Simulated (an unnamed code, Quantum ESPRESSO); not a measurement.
# Charging W(110), 5 layers, part 2 of 6

Aim: potential against charge for W(110), 5 layers facing a metal electrode, and the capacitance that follows.

Quantum ESPRESSO 7.5; plane-wave DFT, PBE, GBRV ultrasoft pseudopotentials; geometry by the unnamed code with PAW datasets.

So far. Step 2 (Relaxation with the unnamed code): The relaxation lowers the energy by 3 meV an atom. Held were the atoms numbered 1, 2 and 3; the forces quoted are those on the free ones.

**3. Ground state: charge -0.0212 e**

ESM with bc3 puts vacuum below and a metal electrode at the cell's upper end, z = c/2, which holds the counter charge and sets the zero of potential. tot_charge counts missing electrons, so a negative value adds electrons. The energies and forces that the log prints for charged cells are not used here.

Level of this step: plane-wave DFT, PBE, GBRV ultrasoft pseudopotentials (Quantum ESPRESSO 7.5).

Input file q0.in:

```
&control
  prefix = 'q0'
  outdir = './out'
  pseudo_dir = './pseudo'
  calculation = 'scf'
  tprnfor = .true.
/
&system
  ibrav = 0
  nat = 5
  ntyp = 1
  ecutwfc = 40
  ecutrho = 200
  occupations = 'smearing'
  smearing = 'mv'
  degauss = 0.02
  assume_isolated = 'esm'
  esm_bc = 'bc3'
  tot_charge = -0.0212
/
&electrons
  conv_thr = 1e-08
  mixing_beta = 0.4
  electron_maxstep = 120
  mixing_mode = 'local-TF'
/
ATOMIC_SPECIES
  W   183.8400  w_pbe_v1.2.uspp.F.UPF
CELL_PARAMETERS angstrom
  2.23445742850000 -1.58000000000000 0.00000000000000
  2.23445742850000 1.58000000000000 0.00000000000000
  0.00000000000000 0.00000000000000 23.93782971420000
ATOMIC_POSITIONS crystal
  W   0.000000000000 0.000000000000 -0.165711356364
  W   0.500000000000 0.500000000000 -0.072367162064
  W   0.000000000000 0.000000000000 0.020977032236
  W   0.500000000000 0.500000000000 0.115999558582
  W   0.000000000000 0.000000000000 0.207486237877
K_POINTS automatic
  10 10 1 0 0 0
```

Command:

```bash
> OMP_NUM_THREADS=1 mpirun -n 4 pw.x -nk 4 -in q0.in > q0.out
```

What it wrote:

```text
Program PWSCF v.7.5 starts
[citation notice left out]

     Parallel version (MPI & OpenMP), running on       4 processor cores
     Number of MPI processes:                 4
     Threads/MPI process:                     1

     MPI processes distributed on     1 nodes
[...]
Current dimensions of program PWSCF are:
     Max number of different atomic species (ntypx) = 10
     Max number of k-points (npk) =  40000
     Max angular momentum in pseudopotentials (lmaxx) =  4
     Message from routine setup:
     using ibrav=0 with symmetry is DISCOURAGED, use correct ibrav instead

     K-points division:     npool     =       4
     Subspace diagonalization in iterative solution of the eigenvalue problem:
     a serial algorithm will be used

     G-vector sticks info
     --------------------
     sticks:   dense  smooth     PW     G-vecs:    dense   smooth      PW
     Sum         399     321     99                54489    38971    7303

     Using Slab Decomposition

     bravais-lattice index     =            0
     lattice parameter (alat)  =       5.1715  a.u.
     unit-cell volume          =    1140.6188 (a.u.)^3
     number of atoms/cell      =            5
     number of atomic types    =            1
     number of electrons       =        70.02
     number of Kohn-Sham states=           42
     kinetic-energy cutoff     =      40.0000  Ry
     charge density cutoff     =     200.0000  Ry
     scf convergence threshold =      1.0E-08
     mixing beta               =       0.4000
     number of iterations used =            8  local-TF  mixing
     Exchange-correlation= SLA  PW   PBE  PBE
                           (   1   4   3   4   0   0   0)

     Effective Screening Medium Method
     =================================
     Boundary Conditions: Vacuum-Slab-Metal
     total charge in unit cell        =  -0.0212
     grid points for fit at edges     =        4

     celldm(1)=   5.171501  celldm(2)=   0.000000  celldm(3)=   0.000000
     celldm(4)=   0.000000  celldm(5)=   0.000000  celldm(6)=   0.000000

     crystal axes: (cart. coord. in units of alat)
               a(1) = (   0.816497  -0.577350   0.000000 )
               a(2) = (   0.816497   0.577350   0.000000 )
               a(3) = (   0.000000   0.000000   8.747160 )

     reciprocal axes: (cart. coord. in units 2 pi/alat)
               b(1) = (  0.612372 -0.866025  0.000000 )
               b(2) = (  0.612372  0.866025 -0.000000 )
               b(3) = ( -0.000000  0.000000  0.114323 )

     PseudoPot. # 1 for W  read from file:
     ./pseudo/w_pbe_v1.2.uspp.F.UPF
     Pseudo is Ultrasoft + core correction, Zval = 14.0
     Generated by new atomic code, or converted to UPF format
     Using radial grid of  923 points,  8 beta functions with:
                l(1) =   0
                l(2) =   0
                l(3) =   0
                l(4) =   1
                l(5) =   1
                l(6) =   2
                l(7) =   2
                l(8) =   3
     Q(r) pseudized with  6 coefficients,  rinner =    1.350   1.350   1.350
                                                       1.350   1.350   1.350
                                                       1.350

     atomic species   valence    mass     pseudopotential
     W                14.00   183.84000     W ( 1.00)

      4 Sym. Ops. (no inversion) found

   Cartesian axes

     site n.     atom                  positions (alat units)
         1        W      tau(   1) = (   0.0000000   0.0000000  -1.4495037  )
         2        W      tau(   2) = (   0.8164966   0.0000000  -0.6330071  )
         3        W      tau(   3) = (   0.0000000   0.0000000   0.1834895  )
         4        W      tau(   4) = (   0.8164966   0.0000000   1.0146667  )
         5        W      tau(   5) = (   0.0000000   0.0000000   1.8149153  )

     number of k points=    31  Marzari-Vanderbilt smearing, width (Ry)=  0.0200
                       cart. coord. in units 2pi/alat
        k(    1) = (   0.0000000   0.0000000   0.0000000), wk =   0.0200000
        k(    2) = (   0.0612372   0.0866025   0.0000000), wk =   0.0800000
        k(    3) = (   0.1224745   0.1732051   0.0000000), wk =   0.0800000
        k(    4) = (   0.1837117   0.2598076   0.0000000), wk =   0.0800000
        k(    5) = (   0.2449490   0.3464102   0.0000000), wk =   0.0800000
        k(    6) = (  -0.3061862  -0.4330127   0.0000000), wk =   0.0400000
        k(    7) = (   0.1224745  -0.0000000   0.0000000), wk =   0.0400000
        k(    8) = (   0.1837117   0.0866025   0.0000000), wk =   0.0800000
        k(    9) = (   0.2449490   0.1732051   0.0000000), wk =   0.0800000
        k(   10) = (   0.3061862   0.2598076   0.0000000), wk =   0.0800000
[...]
k(   31) = (  -0.6123724   0.0000000   0.0000000), wk =   0.0200000

     Dense  grid:    54489 G-vectors     FFT dimensions: (  24,  24, 216)

     Smooth grid:    38971 G-vectors     FFT dimensions: (  24,  24, 192)

     Initial potential from superposition of free atoms

     starting charge      69.4983, renormalised to      70.0212

     negative rho (up, down):  3.212E-01 0.000E+00
     Starting wfcs are   65 randomized atomic wfcs

     Self-consistent Calculation

     iteration #  1     ecut=    40.00 Ry     beta= 0.40
     Davidson diagonalization with overlap
     ethr =  1.00E-02,  avg # of iterations =  1.4

     negative rho (up, down):  3.223E-01 0.000E+00

     total energy              =    -795.32028613 Ry
     estimated scf accuracy    <      11.15471696 Ry

     iteration #  2     ecut=    40.00 Ry     beta= 0.40
[...]
negative rho (up, down):  3.252E-01 0.000E+00

[...]
total energy              =    -795.39495152 Ry
     estimated scf accuracy    <       1.10596340 Ry

     iteration #  3     ecut=    40.00 Ry     beta= 0.40
[...]
negative rho (up, down):  3.257E-01 0.000E+00

[...]
total energy              =    -795.41823601 Ry
     estimated scf accuracy    <       0.11854548 Ry

     iteration #  4     ecut=    40.00 Ry     beta= 0.40
[...]
c_bands:  4 eigenvalues not converged
     c_bands:  1 eigenvalues not converged
[...]
negative rho (up, down):  3.278E-01 0.000E+00
[...]
negative rho (up, down):  3.307E-01 0.000E+00

[...]
total energy              =    -795.47515716 Ry
     estimated scf accuracy    <       0.02107420 Ry

     iteration # 11     ecut=    40.00 Ry     beta= 0.40
[...]
negative rho (up, down):  3.317E-01 0.000E+00

[...]
total energy              =    -795.47570933 Ry
     estimated scf accuracy    <       0.00842217 Ry

     iteration # 12     ecut=    40.00 Ry     beta= 0.40
[...]
negative rho (up, down):  3.333E-01 0.000E+00

[...]
total energy              =    -795.47839088 Ry
     estimated scf accuracy    <       0.00536674 Ry

     iteration # 13     ecut=    40.00 Ry     beta= 0.40
[...]
c_bands:  3 eigenvalues not converged
     c_bands:  3 eigenvalues not converged
     c_bands:  2 eigenvalues not converged
[...]
negative rho (up, down):  3.319E-01 0.000E+00

[...]
total energy              =    -795.47823995 Ry
     estimated scf accuracy    <       0.01253220 Ry

     iteration # 14     ecut=    40.00 Ry     beta= 0.40
[...]
c_bands:  2 eigenvalues not converged
[...]
negative rho (up, down):  3.323E-01 0.000E+00

[...]
total energy              =    -795.47839146 Ry
     estimated scf accuracy    <       0.00036062 Ry

[...]
iteration # 26     ecut=    40.00 Ry     beta= 0.40
[...]
c_bands:  2 eigenvalues not converged
[...]
negative rho (up, down):  3.330E-01 0.000E+00

[...]
total energy              =    -795.47565572 Ry
     estimated scf accuracy    <       0.00000042 Ry

     iteration # 27     ecut=    40.00 Ry     beta= 0.40
[...]
negative rho (up, down):  3.330E-01 0.000E+00

[...]
total energy              =    -795.47564784 Ry
     estimated scf accuracy    <       0.00000016 Ry

     iteration # 28     ecut=    40.00 Ry     beta= 0.40
[...]
negative rho (up, down):  3.330E-01 0.000E+00

[...]
total energy              =    -795.47565687 Ry
     estimated scf accuracy    <       0.00000024 Ry

     iteration # 29     ecut=    40.00 Ry     beta= 0.40
[...]
negative rho (up, down):  3.330E-01 0.000E+00

[...]
total energy              =    -795.47562940 Ry
     estimated scf accuracy    <       0.00000049 Ry

     iteration # 30     ecut=    40.00 Ry     beta= 0.40
[...]
negative rho (up, down):  3.330E-01 0.000E+00

[...]
total energy              =    -795.47562359 Ry
     estimated scf accuracy    <       0.00000006 Ry

     iteration # 31     ecut=    40.00 Ry     beta= 0.40
[...]
negative rho (up, down):  3.330E-01 0.000E+00

[...]
total energy              =    -795.47560886 Ry
     estimated scf accuracy    <       0.00000001 Ry

     iteration # 32     ecut=    40.00 Ry     beta= 0.40
[...]
negative rho (up, down):  3.330E-01 0.000E+00

[...]
total energy              =    -795.47560595 Ry
     estimated scf accuracy    <       0.00000002 Ry

     iteration # 33     ecut=    40.00 Ry     beta= 0.40
[...]
negative rho (up, down):  3.330E-01 0.000E+00

[...]
End of self-consistent calculation

          k = 0.0000 0.0000 0.0000 (  4845 PWs)   bands (ev):

   -76.4668 -76.4302 -76.3729 -76.2042 -76.1715 -41.2126 -40.9722 -40.6178
   -40.4092 -40.3070 -40.2756 -40.1359 -40.0841 -40.0822 -40.0686 -40.0507
   -39.9046 -39.8748 -39.7368 -39.7148 -11.5348 -10.4613  -9.1379  -8.3987
    -8.3577  -5.6992  -5.2465  -4.5325  -4.0013  -3.8844  -3.6749  -3.6019
    -3.5148  -3.4517  -3.0741  -2.3812  -2.0360  -1.6667  -0.5856  -0.4352
    -0.3165  -0.2613

          k = 0.0612 0.0866 0.0000 (  4843 PWs)   bands (ev):

   -76.4580 -76.4230 -76.3682 -76.1983 -76.1657 -41.1801 -40.9625 -40.6541
   -40.4455 -40.3517 -40.3053 -40.1469 -40.1248 -40.1200 -40.1094 -40.0833
   -39.9493 -39.9177 -39.7787 -39.7565 -11.1849 -10.1329  -8.8092  -8.0470
    -8.0000  -5.6224  -5.1994  -4.5070  -4.2953  -4.0402  -3.8681  -3.7572
    -3.6824  -3.2199  -2.8071  -2.7499  -2.2149  -1.6955  -0.8137  -0.7045
    -0.3619  -0.3127

          k = 0.1225 0.1732 0.0000 (  4869 PWs)   bands (ev):

   -76.4343 -76.4043 -76.3563 -76.1828 -76.1506 -41.0940 -40.9595 -40.7810
   -40.6014 -40.5134 -40.3551 -40.2725 -40.2538 -40.1861 -40.1535 -40.1092
   -40.0713 -40.0424 -39.8206 -39.7968 -10.2464  -9.3166  -8.0845  -7.1995
    -7.1934  -5.4825  -5.2030  -4.7913  -4.6147  -4.4448  -4.2265  -4.0354
    -3.8976  -3.4966  -3.3126  -2.1834  -1.9596  -0.9548  -0.8245  -0.7533
    -0.5934  -0.3536

          k = 0.1837 0.2598 0.0000 (  4893 PWs)   bands (ev):

   -76.4032 -76.3807 -76.3436 -76.1637 -76.1318 -41.0599 -41.0439 -40.9161
   -40.8703 -40.6523 -40.4937 -40.4364 -40.3979 -40.2635 -40.1969 -40.1826
   -40.1191 -40.0672 -39.8362 -39.8109  -9.0616  -8.5348  -7.7185  -6.8831
    -6.6070  -5.3980  -5.2723  -5.0978  -4.8217  -4.5412  -4.3068  -4.2544
    -4.0351  -3.4552  -3.4107  -0.8840  -0.8610  -0.7496  -0.3970  -0.3420
    -0.0533   0.1956

          k = 0.2449 0.3464 0.0000 (  4898 PWs)   bands (ev):

   -76.3756 -76.3602 -76.3370 -76.1482 -76.1166 -41.2281 -41.1846 -41.1085
   -40.8884 -40.7888 -40.5920 -40.4791 -40.4330 -40.3538 -40.3139 -40.1719
   -40.0992 -40.0845 -39.8434 -39.8172  -8.2818  -8.2772  -7.7149  -7.0841
    -6.6315  -5.6649  -5.5337  -5.2028  -5.1530  -4.9008  -4.3423  -3.5992
    -3.4218  -2.3014  -2.0368  -0.5833  -0.3228  -0.2604   0.0601   0.1601
     0.2518   0.3698

          k =-0.3062-0.4330 0.0000 (  4896 PWs)   bands (ev):

   -76.3642 -76.3497 -76.3379 -76.1422 -76.1108 -41.3027 -41.2419 -41.2040
   -40.9171 -40.8581 -40.5246 -40.4462 -40.4421 -40.4230 -40.4054 -40.1510
   -40.1101 -40.0831 -39.8460 -39.8189  -8.2803  -8.2144  -7.6030  -7.1911
    -6.6811  -5.7760  -5.6431  -5.3333  -5.2898  -5.1170  -4.0309  -3.3753
    -2.9005  -1.6413  -1.0175  -0.4046  -0.3632  -0.2630   0.0649   0.1071
     0.3952   0.8338

[...]
the Fermi energy is    -2.1603 ev

!    total energy              =    -795.47560825 Ry
     estimated scf accuracy    <          5.4E-09 Ry
     smearing contrib. (-TS)   =      -0.00183716 Ry
     internal energy E=F+TS    =    -795.47377108 Ry

     The total energy is F=E-TS. E is the sum of the following terms:
     one-electron contribution =  -88844.71846926 Ry
     hartree contribution      =   44401.03767883 Ry
     xc contribution           =    -206.01186679 Ry
     ewald contribution        =   43854.21888613 Ry

     convergence has been achieved in  33 iterations

     negative rho (up, down):  3.330E-01 0.000E+00

     Forces acting on atoms (cartesian axes, Ry/au):

     atom    1 type  1   force =     0.00000000    0.00000000    0.01323275
     atom    2 type  1   force =     0.00000000    0.00000000   -0.02630187
     atom    3 type  1   force =     0.00000000    0.00000000    0.01294288
     atom    4 type  1   force =     0.00000000    0.00000000   -0.00157748
     atom    5 type  1   force =     0.00000000    0.00000000    0.00194428

     Total force =     0.032260     Total SCF correction =     0.000657

[...]
=------------------------------------------------------------------------------=
   JOB DONE.
=------------------------------------------------------------------------------=
[...]
```

This step gave:

* Fermi energy: -2.160 eV
* vacuum line at the lower end of the cell, over the Fermi level: 4.901 eV
* slope of the potential above: -0.5400 eV/Å
* vacuum line at the upper end of the cell, over the Fermi level: 2.162 eV

Electrostatic potential energy of an electron; zero at the Fermi level. The potential energy, planar mean by z:

```tsv
z (Å)	potential energy, planar mean (eV)
-11.5	4.90
-11.0	4.90
-10.5	4.90
-10.0	4.90
-9.5	4.90
-9.0	4.90
-8.5	4.90
-8.0	4.90
-7.5	4.89
-7.0	4.85
-6.5	4.74
-6.0	4.36
-5.5	3.08
-5.0	-1.08
-4.5	-10.0
-4.0	-15.2
-3.5	-11.3
-3.0	-3.53
-2.5	-6.42
-2.0	-14.5
-1.5	-14.8
-1.0	-7.04
-0.5	-3.49
0.0	-11.2
0.5	-15.8
1.0	-11.3
1.5	-3.28
2.0	-6.28
2.5	-14.3
3.0	-14.9
3.5	-7.34
4.0	-3.80
4.5	-11.5
5.0	-15.2
5.5	-10.0
6.0	-1.00
6.5	3.01
7.0	4.17
7.5	4.35
8.0	4.24
8.5	4.01
9.0	3.76
9.5	3.50
10.0	3.23
10.5	2.96
11.0	2.69
11.5	2.42
```

Routines nest. By routine:

```tsv
routine	calls
PWSCF	1
electrons	1
c_bands	33
cegterg	265
h_psi	1996
fftw	75580
vloc_psi	1996
sum_band	33
calbec	2292
add_vuspsi	1996
h_psi:calbec	1996
s_psi	1996
mix_rho	33
ffts	3749
```

The run needed 33 iterations to bring the estimated error under 1e-08 Ry.

Inside the slab this potential holds the local part of the pseudopotentials, which can be repulsive at the nuclei; only its value in the vacuum has a meaning of its own.

Gauss's law asks for a slope of 180.95 q/A = -0.543 eV/Å in the gap; the run gives -0.540.

**4. Self-consistent run: charge -0.0106 e**

The charge is stepped; where the run before has converged, its density is the start.

q1.in, as its differences from the input of step 3:

```diff
@@ -1,3 +1,3 @@
 &control
-  prefix = 'q0'
+  prefix = 'q1'
   outdir = './out'
@@ -18,3 +18,3 @@
   esm_bc = 'bc3'
-  tot_charge = -0.0212
+  tot_charge = -0.0106
 /
@@ -25,2 +25,3 @@
   mixing_mode = 'local-TF'
+  startingpot = 'file'
 /
```

Command:

```bash
> cp -r out/q0.save out/q1.save
> OMP_NUM_THREADS=1 mpirun -n 4 pw.x -nk 4 -in q1.in > q1.out
```

What it wrote:

```text
[banner, memory and clock lines left out]
Program PWSCF v.7.5 starts
[...]
Message from routine setup:
[...]
number of electrons       =        70.01
     number of Kohn-Sham states=           42
     kinetic-energy cutoff     =      40.0000  Ry
     charge density cutoff     =     200.0000  Ry
[...]
number of k points=    31  Marzari-Vanderbilt smearing, width (Ry)=  0.0200
[...]
Dense  grid:    54489 G-vectors     FFT dimensions: (  24,  24, 216)
[...]
The initial density is read from file :
[...]
negative rho (up, down):  3.330E-01 0.000E+00
     Starting wfcs are   65 randomized atomic wfcs
[...]
negative rho (up, down):  3.335E-01 0.000E+00
[...]
estimated scf accuracy    <       3.69984357 Ry
[...]
negative rho (up, down):  3.335E-01 0.000E+00
[...]
estimated scf accuracy    <       0.18342766 Ry
[...]
negative rho (up, down):  3.335E-01 0.000E+00
[...]
estimated scf accuracy    <       0.03064415 Ry
[...]
negative rho (up, down):  3.328E-01 0.000E+00
[...]
estimated scf accuracy    <       0.02670219 Ry
[...]
negative rho (up, down):  3.327E-01 0.000E+00
[...]
estimated scf accuracy    <       0.00168216 Ry
[...]
negative rho (up, down):  3.326E-01 0.000E+00
[...]
estimated scf accuracy    <       0.02702429 Ry
[...]
negative rho (up, down):  3.323E-01 0.000E+00
[...]
estimated scf accuracy    <       0.00584132 Ry
[...]
negative rho (up, down):  3.323E-01 0.000E+00
[...]
estimated scf accuracy    <       0.00087110 Ry
[...]
negative rho (up, down):  3.325E-01 0.000E+00
[...]
estimated scf accuracy    <       0.00012324 Ry
[...]
negative rho (up, down):  3.326E-01 0.000E+00
[...]
estimated scf accuracy    <       0.00591473 Ry
[...]
negative rho (up, down):  3.328E-01 0.000E+00
[...]
estimated scf accuracy    <       0.00048426 Ry
[...]
negative rho (up, down):  3.328E-01 0.000E+00
[...]
estimated scf accuracy    <       0.00029651 Ry
[...]
negative rho (up, down):  3.329E-01 0.000E+00
[...]
estimated scf accuracy    <       0.00014875 Ry
[...]
negative rho (up, down):  3.330E-01 0.000E+00
[...]
estimated scf accuracy    <       0.00004035 Ry
[...]
negative rho (up, down):  3.330E-01 0.000E+00
[...]
estimated scf accuracy    <       0.00001002 Ry
[...]
negative rho (up, down):  3.330E-01 0.000E+00
[...]
estimated scf accuracy    <       0.00000272 Ry
[...]
negative rho (up, down):  3.330E-01 0.000E+00
[...]
estimated scf accuracy    <       0.00000188 Ry
[...]
negative rho (up, down):  3.330E-01 0.000E+00
[...]
estimated scf accuracy    <       0.00000165 Ry
[...]
negative rho (up, down):  3.331E-01 0.000E+00
[...]
estimated scf accuracy    <       0.00000347 Ry
[...]
negative rho (up, down):  3.331E-01 0.000E+00
[...]
estimated scf accuracy    <       0.00000084 Ry
[...]
negative rho (up, down):  3.331E-01 0.000E+00
[...]
estimated scf accuracy    <       0.00000015 Ry
[...]
negative rho (up, down):  3.331E-01 0.000E+00
[...]
estimated scf accuracy    <       0.00000008 Ry
[...]
negative rho (up, down):  3.331E-01 0.000E+00
[...]
estimated scf accuracy    <       0.00000007 Ry
[...]
negative rho (up, down):  3.331E-01 0.000E+00
[...]
estimated scf accuracy    <       0.00000002 Ry
[...]
negative rho (up, down):  3.331E-01 0.000E+00
[...]
estimated scf accuracy    <       0.00000001 Ry
[...]
negative rho (up, down):  3.331E-01 0.000E+00
[...]
the Fermi energy is    -3.4863 ev
!    total energy              =    -795.47329547 Ry
     estimated scf accuracy    <          5.8E-09 Ry
     smearing contrib. (-TS)   =      -0.00184814 Ry
     internal energy E=F+TS    =    -795.47144733 Ry
[...]
one-electron contribution =  -88837.89893728 Ry
     hartree contribution      =   44394.21690725 Ry
     xc contribution           =    -206.00830343 Ry
     ewald contribution        =   43854.21888613 Ry
     convergence has been achieved in  26 iterations
     negative rho (up, down):  3.331E-01 0.000E+00
[...]
Total force =     0.032342     Total SCF correction =     0.000668
[...]
```

Read from the output:

- Fermi energy: -3.486 eV
- vacuum line at the lower end of the cell, over the Fermi level: 4.903 eV
- slope of the potential above: -0.2700 eV/Å
- vacuum line at the upper end of the cell, over the Fermi level: 3.487 eV

The electrode's potential over the Fermi level goes from 2.162 to 3.487 eV, the far face's from 4.901 to 4.903 eV.

[end of part 2 of 6]

[Logs are printed without paths, hosts, clocks, repeated set-up lines and the standing remarks that a program may print on its own settings, such as how far it seeks lower states.]

[Hosts, paths, dates, database ids (printed as entryN), source tags and the programs' standing remarks are cut or masked in the printed files.]

[Maps of the electrostatic potential energy from the unnamed code leave out the sawtooth potential of an applied field or a dipole correction, so their vacuum need not be flat; planar profiles and work functions include it.]
